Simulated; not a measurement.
# A thicker film of In2O3 (0001) from two thinner ones

In a field along its normal an insulating film takes a dipole p. Written as a length, p/(ε₀AE), it should grow by 1 − 1/ε for each ångström added.

How it was computed: unnamed code, plane waves with PAW datasets (the program's set soft_2), PBE; corundum films relaxed at a bulk in-plane lattice constant near the measured one, then held in weak fields of both signs with a dipole correction (A is the cell's area, E the outer field).

| run | distance between the outer atoms (Å) | p/(ε₀AE) (Å) |
| --- | --- | --- |
| 3 units | 5.232 | 6.087 |
| 4 units | 7.849 | 8.174 |
| 6 units | 12.894 | ? |

**Question.** What value belongs in the row marked “?”, and how far can the other rows tell?

Two rows fix a line: slope = (8.174 − 6.087) / (7.849 − 5.232) = 0.7975, intercept 1.9145. That slope means ε = 1/(1 − 0.7975) = 4.94. At 12.894 it gives 0.7975 × 12.894 + 1.9145 = 12.197 Å, beyond the rows fitted. Rounding of the rows alone allows about ±0.004 Å there; two rows can't show whether the line holds.

The run itself gives 12.204 Å: a miss of +0.007 Å, or 0.1 % of the value. The length is met to within 1 %, though ε is more sensitive than the length: the two thickest films give ε = 4.97.

**Limits.** This is the electronic response alone. A unit is one step of the cut along the normal (a plane, a pair of planes or a cell), and the layers relax along it, away from their bulk spacing where the functional's lattice constant differs from the one held.

Wall times in the study that this comes from, which may hold more runs than are used here (PBE, In2O3, k-mesh 6×6×1, cutoff 420 eV), all on 4 threads of Intel Xeon at 2.70GHz, shared host:

| run | atoms | runs | wall time |
| --- | --- | --- | --- |
| relaxation of atoms | 15 | 3 | 2 to 2.4 min each |
| SCF | 15 | 2 | 23 to 28 s each |
| relaxation of atoms | 20 | 1 | 3.4 min |
| SCF | 20 | 2 | 35 to 38 s each |
| relaxation of atoms and DOS | 30 | 1 | 8 min |
| SCF | 30 | 2 | 70 to 73 s each |
| relaxation of atoms | 30 | 2 | 4.3 to 4.4 min each |
